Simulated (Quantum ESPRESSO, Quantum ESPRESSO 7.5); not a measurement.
**1T-CoCl2, 1 layer: solver and mixing choices**

Aim: which eigensolver and mixing brings 1T-CoCl2, 1 layer to self-consistency fastest, and whether the result stays the same.

Main program and level: Quantum ESPRESSO 7.5; plane-wave DFT, PBE, GBRV ultrasoft pseudopotentials.

**1. The starting structure**

The cell holds 3 atoms: 2 Cl and 1 Co. Its edges and angles: a = 3.540 Å, b = 3.540 Å, c = 18.819 Å, α = 90.0°, β = 90.0°, γ = 120.0°. It derives from CoCl2. Vacuum lies along c.

**2. Self-consistent run: david, local-TF mixing, beta 0.4, history 8**

The first run is the reference of the series.

Contents of c0.in:

```
&control
  prefix = 'c0'
  outdir = './out'
  pseudo_dir = './pseudo'
  calculation = 'scf'
  tprnfor = .true.
/
&system
  ibrav = 0
  nat = 3
  ntyp = 2
  ecutwfc = 40
  ecutrho = 200
  occupations = 'smearing'
  smearing = 'fd'
  degauss = 0.004
  assume_isolated = 'esm'
  esm_bc = 'bc1'
  nspin = 2
  starting_magnetization(2) = 0.5
/
&electrons
  conv_thr = 1e-07
  mixing_beta = 0.4
  electron_maxstep = 80
  mixing_mode = 'local-TF'
  diagonalization = 'david'
  mixing_ndim = 8
/
ATOMIC_SPECIES
  Cl  35.4500  cl_pbe_v1.4.uspp.F.UPF
  Co  58.9332  co_pbe_v1.2.uspp.F.UPF
CELL_PARAMETERS angstrom
  3.54000000000000 0.00000000000000 0.00000000000000
  -1.77000000000000 3.06572992939691 0.00000000000000
  0.00000000000000 0.00000000000000 18.81875671820065
ATOMIC_POSITIONS crystal
  Cl  0.666666666667 0.333333333333 -0.048322977587
  Co  0.000000000000 0.000000000000 0.000000000000
  Cl  0.333333333333 0.666666666667 0.048322977587
K_POINTS automatic
  12 12 1 0 0 0
```

Command:

```bash
$ OMP_NUM_THREADS=1 mpirun -n 4 pw.x -nk 4 -in c0.in > c0.out
```

What it wrote:

```text
Program PWSCF v.7.5 starts
[citation notice left out]

     Parallel version (MPI & OpenMP), running on       4 processor cores
     Number of MPI processes:                 4
     Threads/MPI process:                     1

     MPI processes distributed on     1 nodes
[...]
Current dimensions of program PWSCF are:
     Max number of different atomic species (ntypx) = 10
     Max number of k-points (npk) =  40000
     Max angular momentum in pseudopotentials (lmaxx) =  4
     Message from routine setup:
     using ibrav=0 with symmetry is DISCOURAGED, use correct ibrav instead

     K-points division:     npool     =       4
     Subspace diagonalization in iterative solution of the eigenvalue problem:
     a serial algorithm will be used

     G-vector sticks info
     --------------------
     sticks:   dense  smooth     PW     G-vecs:    dense   smooth      PW
     Sum         613     499    151                65645    47285    7849

     Using Slab Decomposition

     bravais-lattice index     =            0
     lattice parameter (alat)  =       6.6896  a.u.
     unit-cell volume          =    1378.2395 (a.u.)^3
     number of atoms/cell      =            3
     number of atomic types    =            2
     number of electrons       =        31.00
     number of Kohn-Sham states=           20
     kinetic-energy cutoff     =      40.0000  Ry
     charge density cutoff     =     200.0000  Ry
     scf convergence threshold =      1.0E-07
     mixing beta               =       0.4000
     number of iterations used =            8  local-TF  mixing
     Exchange-correlation= SLA  PW   PBE  PBE
                           (   1   4   3   4   0   0   0)

     Effective Screening Medium Method
     =================================
     Boundary Conditions: Vacuum-Slab-Vacuum
     total charge in unit cell        =   0.0000
     grid points for fit at edges     =        4

     celldm(1)=   6.689630  celldm(2)=   0.000000  celldm(3)=   0.000000
     celldm(4)=   0.000000  celldm(5)=   0.000000  celldm(6)=   0.000000

     crystal axes: (cart. coord. in units of alat)
               a(1) = (   1.000000   0.000000   0.000000 )
               a(2) = (  -0.500000   0.866025   0.000000 )
               a(3) = (   0.000000   0.000000   5.316033 )

     reciprocal axes: (cart. coord. in units 2 pi/alat)
               b(1) = (  1.000000  0.577350 -0.000000 )
               b(2) = (  0.000000  1.154701  0.000000 )
               b(3) = (  0.000000 -0.000000  0.188110 )

     PseudoPot. # 1 for Cl read from file:
     ./pseudo/cl_pbe_v1.4.uspp.F.UPF
     Pseudo is Ultrasoft + core correction, Zval =  7.0
     Generated by new atomic code, or converted to UPF format
     Using radial grid of  909 points,  6 beta functions with:
                l(1) =   0
                l(2) =   0
                l(3) =   1
                l(4) =   1
                l(5) =   2
                l(6) =   2
     Q(r) pseudized with  8 coefficients,  rinner =    1.300   1.300   1.300
                                                       1.300   1.300

     PseudoPot. # 2 for Co read from file:
     ./pseudo/co_pbe_v1.2.uspp.F.UPF
     Pseudo is Ultrasoft + core correction, Zval = 17.0
     Generated by new atomic code, or converted to UPF format
     Using radial grid of  863 points,  6 beta functions with:
                l(1) =   0
                l(2) =   0
                l(3) =   1
                l(4) =   1
                l(5) =   2
                l(6) =   2
     Q(r) pseudized with  8 coefficients,  rinner =    1.200   1.200   1.200
                                                       1.200   1.200

     atomic species   valence    mass     pseudopotential
     Cl                7.00    35.45000     Cl( 1.00)
     Co               17.00    58.93320     Co( 1.00)

     Starting magnetic structure
     atomic species   magnetization
     Cl              0.000
     Co              0.500

     12 Sym. Ops., with inversion, found

   Cartesian axes

     site n.     atom                  positions (alat units)
         1        Cl     tau(   1) = (   0.5000000   0.2886751  -0.2568865  )
         2        Co     tau(   2) = (   0.0000000   0.0000000   0.0000000  )
         3        Cl     tau(   3) = (  -0.0000000   0.5773503   0.2568865  )

     number of k points=    19  Fermi-Dirac smearing, width (Ry)=  0.0040
                       cart. coord. in units 2pi/alat
        k(    1) = (   0.0000000   0.0000000   0.0000000), wk =   0.0069444
        k(    2) = (   0.0000000   0.0962250   0.0000000), wk =   0.0416667
        k(    3) = (   0.0000000   0.1924501   0.0000000), wk =   0.0416667
        k(    4) = (   0.0000000   0.2886751   0.0000000), wk =   0.0416667
        k(    5) = (   0.0000000   0.3849002   0.0000000), wk =   0.0416667
        k(    6) = (   0.0000000   0.4811252   0.0000000), wk =   0.0416667
        k(    7) = (   0.0000000  -0.5773503   0.0000000), wk =   0.0208333
        k(    8) = (   0.0833333   0.1443376   0.0000000), wk =   0.0416667
        k(    9) = (   0.0833333   0.2405626   0.0000000), wk =   0.0833333
        k(   10) = (   0.0833333   0.3367877   0.0000000), wk =   0.0833333
[...]
k(   19) = (   0.3333333   0.5773503   0.0000000), wk =   0.0138889

     Dense  grid:    65645 G-vectors     FFT dimensions: (  32,  32, 162)

     Smooth grid:    47285 G-vectors     FFT dimensions: (  27,  27, 144)

     Estimated max dynamical RAM per process >     142.63 MB

     Estimated total dynamical RAM >     474.36 MB

     Check: negative core charge=   -0.000008
     Generating pointlists ...
     new r_m :   0.2607 (alat units)  1.7438 (a.u.) for type    1
     new r_m :   0.2607 (alat units)  1.7438 (a.u.) for type    2

     Initial potential from superposition of free atoms

     starting charge      30.0000, renormalised to      31.0000

     negative rho (up, down):  1.571E-02 1.606E-02
     Starting wfcs are   21 randomized atomic wfcs

     total cpu time spent up to now is        2.4 secs

     per-process dynamical memory:    73.5 Mb

     Self-consistent Calculation

     iteration #  1     ecut=    40.00 Ry     beta= 0.40
     Davidson diagonalization with overlap
     ethr =  1.00E-02,  avg # of iterations = 10.1

     negative rho (up, down):  2.161E-02 2.332E-02

     total cpu time spent up to now is        9.5 secs

     total energy              =    -364.43100904 Ry
     estimated scf accuracy    <       4.22467828 Ry

     total magnetization       =     4.19 Bohr mag/cell
[...]
absolute magnetization    =     1.17 Bohr mag/cell

     iteration # 12     ecut=    40.00 Ry     beta= 0.40
[...]
negative rho (up, down):  1.935E-02 1.884E-02

[...]
total energy              =    -365.09605271 Ry
     estimated scf accuracy    <       0.02602998 Ry

     total magnetization       =     0.87 Bohr mag/cell
     absolute magnetization    =     0.89 Bohr mag/cell

     iteration # 13     ecut=    40.00 Ry     beta= 0.40
[...]
negative rho (up, down):  1.882E-02 1.817E-02

[...]
total energy              =    -365.09995400 Ry
     estimated scf accuracy    <       0.00165796 Ry

     total magnetization       =     1.00 Bohr mag/cell
     absolute magnetization    =     1.02 Bohr mag/cell

     iteration # 14     ecut=    40.00 Ry     beta= 0.40
[...]
c_bands:  2 eigenvalues not converged
     c_bands:  1 eigenvalues not converged
     c_bands:  3 eigenvalues not converged
     c_bands:  2 eigenvalues not converged
     c_bands:  1 eigenvalues not converged
     c_bands:  1 eigenvalues not converged
     c_bands:  1 eigenvalues not converged
     c_bands:  2 eigenvalues not converged
     c_bands:  2 eigenvalues not converged
[...]
negative rho (up, down):  1.738E-02 1.682E-02

[...]
total energy              =    -365.09926594 Ry
     estimated scf accuracy    <       0.00967477 Ry

     total magnetization       =     1.00 Bohr mag/cell
     absolute magnetization    =     1.03 Bohr mag/cell

[...]
iteration # 20     ecut=    40.00 Ry     beta= 0.40
[...]
negative rho (up, down):  1.550E-02 1.494E-02

[...]
total energy              =    -365.10130693 Ry
     estimated scf accuracy    <       0.00007416 Ry

     total magnetization       =     1.00 Bohr mag/cell
     absolute magnetization    =     1.04 Bohr mag/cell

     iteration # 21     ecut=    40.00 Ry     beta= 0.40
[...]
negative rho (up, down):  1.522E-02 1.469E-02

[...]
total energy              =    -365.10138181 Ry
     estimated scf accuracy    <       0.00000553 Ry

     total magnetization       =     1.00 Bohr mag/cell
     absolute magnetization    =     1.04 Bohr mag/cell

     iteration # 22     ecut=    40.00 Ry     beta= 0.40
[...]
c_bands:  1 eigenvalues not converged
     c_bands:  1 eigenvalues not converged
[...]
negative rho (up, down):  1.507E-02 1.457E-02

[...]
total energy              =    -365.10142666 Ry
     estimated scf accuracy    <       0.00000509 Ry

     total magnetization       =     1.00 Bohr mag/cell
     absolute magnetization    =     1.04 Bohr mag/cell

     iteration # 23     ecut=    40.00 Ry     beta= 0.40
[...]
negative rho (up, down):  1.499E-02 1.449E-02

[...]
total energy              =    -365.10146246 Ry
     estimated scf accuracy    <       0.00000303 Ry

     total magnetization       =     1.00 Bohr mag/cell
     absolute magnetization    =     1.04 Bohr mag/cell

     iteration # 24     ecut=    40.00 Ry     beta= 0.40
[...]
negative rho (up, down):  1.500E-02 1.451E-02

[...]
total energy              =    -365.10144822 Ry
     estimated scf accuracy    <       0.00000042 Ry

     total magnetization       =     1.00 Bohr mag/cell
     absolute magnetization    =     1.04 Bohr mag/cell

     iteration # 25     ecut=    40.00 Ry     beta= 0.40
[...]
negative rho (up, down):  1.500E-02 1.451E-02

[...]
total energy              =    -365.10144941 Ry
     estimated scf accuracy    <       0.00000017 Ry

     total magnetization       =     1.00 Bohr mag/cell
     absolute magnetization    =     1.04 Bohr mag/cell

     iteration # 26     ecut=    40.00 Ry     beta= 0.40
[...]
negative rho (up, down):  1.500E-02 1.451E-02

[...]
total energy              =    -365.10144804 Ry
     estimated scf accuracy    <       0.00000012 Ry

     total magnetization       =     1.00 Bohr mag/cell
     absolute magnetization    =     1.04 Bohr mag/cell

     iteration # 27     ecut=    40.00 Ry     beta= 0.40
[...]
negative rho (up, down):  1.500E-02 1.451E-02

     Magnetic moment per site  (integrated on atomic sphere of radius R)
     atom   1 (R=0.261)  charge=  4.8341  magn=  0.0541
     atom   2 (R=0.261)  charge= 15.0586  magn=  0.8481
     atom   3 (R=0.261)  charge=  4.8341  magn=  0.0541

[...]
End of self-consistent calculation

 ------ SPIN UP ------------

          k = 0.0000 0.0000 0.0000 (  5927 PWs)   bands (ev):

  -100.5813 -64.0799 -64.0799 -63.5177 -23.5086 -20.8425 -11.6563 -11.6563
   -11.1905  -8.4409  -8.4409  -8.2946  -7.0488  -7.0488  -5.8767  -4.5702
    -4.5702  -1.1234  -0.6592  -0.4075

          k = 0.0000 0.0962 0.0000 (  5909 PWs)   bands (ev):

  -100.5813 -64.0803 -64.0800 -63.5176 -23.4456 -20.8623 -11.7330 -11.6252
   -11.1708  -8.7871  -8.6108  -8.1797  -6.9333  -6.9164  -5.8804  -4.7446
    -4.6215  -0.9584  -0.5583  -0.2653

          k = 0.0000 0.1925 0.0000 (  5883 PWs)   bands (ev):

  -100.5812 -64.0813 -64.0802 -63.5175 -23.2632 -20.9237 -11.9203 -11.5341
   -11.1647  -9.4096  -8.9778  -7.9450  -6.7542  -6.7052  -5.9651  -5.1248
    -4.7066  -0.5519  -0.2778   0.1310

          k = 0.0000 0.2887 0.0000 (  5886 PWs)   bands (ev):

  -100.5812 -64.0826 -64.0806 -63.5174 -22.9818 -21.0323 -12.1865 -11.3892
   -11.3035  -9.7502  -9.3854  -7.8531  -6.6997  -6.5190  -6.1919  -5.4043
    -4.7078  -0.1434   0.1776   0.4852

          k = 0.0000 0.3849 0.0000 (  5878 PWs)   bands (ev):

  -100.5811 -64.0840 -64.0809 -63.5172 -22.6382 -21.1928 -12.5664 -11.4752
   -11.2034  -9.7675  -9.6853  -8.0383  -6.7730  -6.4811  -6.4315  -5.3950
    -4.6159  -0.0711   0.8033   0.8964

          k = 0.0000 0.4811 0.0000 (  5878 PWs)   bands (ev):

  -100.5811 -64.0850 -64.0812 -63.5171 -22.2944 -21.3950 -12.9308 -11.5152
   -11.0064 -10.0815  -9.4921  -8.3151  -6.8712  -6.6797  -6.4996  -5.2289
    -4.5158  -0.0430   1.1034   1.7833

[...]
the Fermi energy is    -5.0024 ev

!    total energy              =    -365.10144371 Ry
     estimated scf accuracy    <       0.00000006 Ry
     smearing contrib. (-TS)   =      -0.00127548 Ry
     internal energy E=F+TS    =    -365.10016823 Ry

     The total energy is F=E-TS. E is the sum of the following terms:
     one-electron contribution =     295.42998266 Ry
     hartree contribution      =    -150.28260202 Ry
     xc contribution           =     -51.76878323 Ry
     ewald contribution        =    -458.47876564 Ry

     total magnetization       =     1.00 Bohr mag/cell
     absolute magnetization    =     1.04 Bohr mag/cell

     convergence has been achieved in  27 iterations

     negative rho (up, down):  1.500E-02 1.451E-02

     Forces acting on atoms (cartesian axes, Ry/au):

     atom    1 type  1   force =     0.00000000    0.00000000   -0.12370502
     atom    2 type  2   force =     0.00000000   -0.00000000    0.00000000
     atom    3 type  1   force =     0.00000000   -0.00000000    0.12370502

     Total force =     0.174945     Total SCF correction =     0.000676

[...]
=------------------------------------------------------------------------------=
   JOB DONE.
=------------------------------------------------------------------------------=
[...]
```

It took 2.6 min on 4 MPI ranks of Arm Neoverse N1, shared host; peak memory 0.66 GiB.

Read from the output:

| Item | Value |
| --- | --- |
| free energy | -4967.4582 eV |
| energy at zero smearing | -4967.4495 eV |
| Fermi energy | -5.002 eV |
| magnetization | 1 μB |
| absolute magnetization | 1.04 μB |
| site moments | 0.0541, 0.8481, 0.0541 μB |
| vacuum line at the lower end of the cell, over the Fermi level | 5.002 eV |
| vacuum line at the upper end of the cell, over the Fermi level | 5.002 eV |

Electrostatic potential energy of an electron; zero at the Fermi level. Table of potential energy, planar mean by z:

```
z (Å)  potential energy, planar mean (eV)
 -9.0                                5.00
 -8.5                                5.00
 -8.0                                5.00
 -7.5                                5.00
 -7.0                                5.00
 -6.5                                5.00
 -6.0                                5.00
 -5.5                                5.00
 -5.0                                5.00
 -4.5                                5.00
 -4.0                                5.00
 -3.5                                4.99
 -3.0                                4.96
 -2.5                                4.77
 -2.0                                3.84
 -1.5                               -1.10
 -1.0                               -13.3
 -0.5                               -12.7
  0.0                               -14.9
  0.5                               -12.7
  1.0                               -13.3
  1.5                               -1.10
  2.0                                3.84
  2.5                                4.77
  3.0                                4.96
  3.5                                4.99
  4.0                                5.00
  4.5                                5.00
  5.0                                5.00
  5.5                                5.00
  6.0                                5.00
  6.5                                5.00
  7.0                                5.00
  7.5                                5.00
  8.0                                5.00
  8.5                                5.00
  9.0                                5.00
```

The program's own clock; routines nest. Time by routine:

```
   routine  wall time (s)  calls
     PWSCF          155.8      1
 electrons          152.5      1
   c_bands          104.2     27
   cegterg           83.4    270
     h_psi          67.04   1932
      fftw          64.15  36400
  vloc_psi          59.05   1932
  sum_band          21.43     27
   mix_rho          15.51     27
      ffts           9.42   3308
      newd           5.97     28
  v_of_rho           5.26     28
    calbec           5.15   2242
add_vuspsi           3.99   1932
```

The vacuum levels are read from the outermost 0.7 Å of the cell on either side.

The run needed 27 iterations to bring the estimated error under 1e-07 Ry; the largest force on any atom, held or free, is 3.18 eV/Å, so this geometry is far from relaxed and its levels are not those of the real material. The cell keeps a moment of 1.0 μB.

Inside the slab this potential holds the local part of the pseudopotentials, which can be repulsive at the nuclei; only its value in the vacuum has a meaning of its own.

(Continued in part 2 of 6.)

[Logs are printed without paths, hosts, clocks, repeated set-up lines and the standing remarks that a program may print on its own settings, such as how far it seeks lower states.]

[Hosts, paths, dates, database ids (printed as entryN), source tags and the programs' standing remarks are cut or masked in the printed files.]

[Maps of the electrostatic potential energy from the unnamed code leave out the sawtooth potential of an applied field or a dipole correction, so their vacuum need not be flat; planar profiles and work functions include it.]
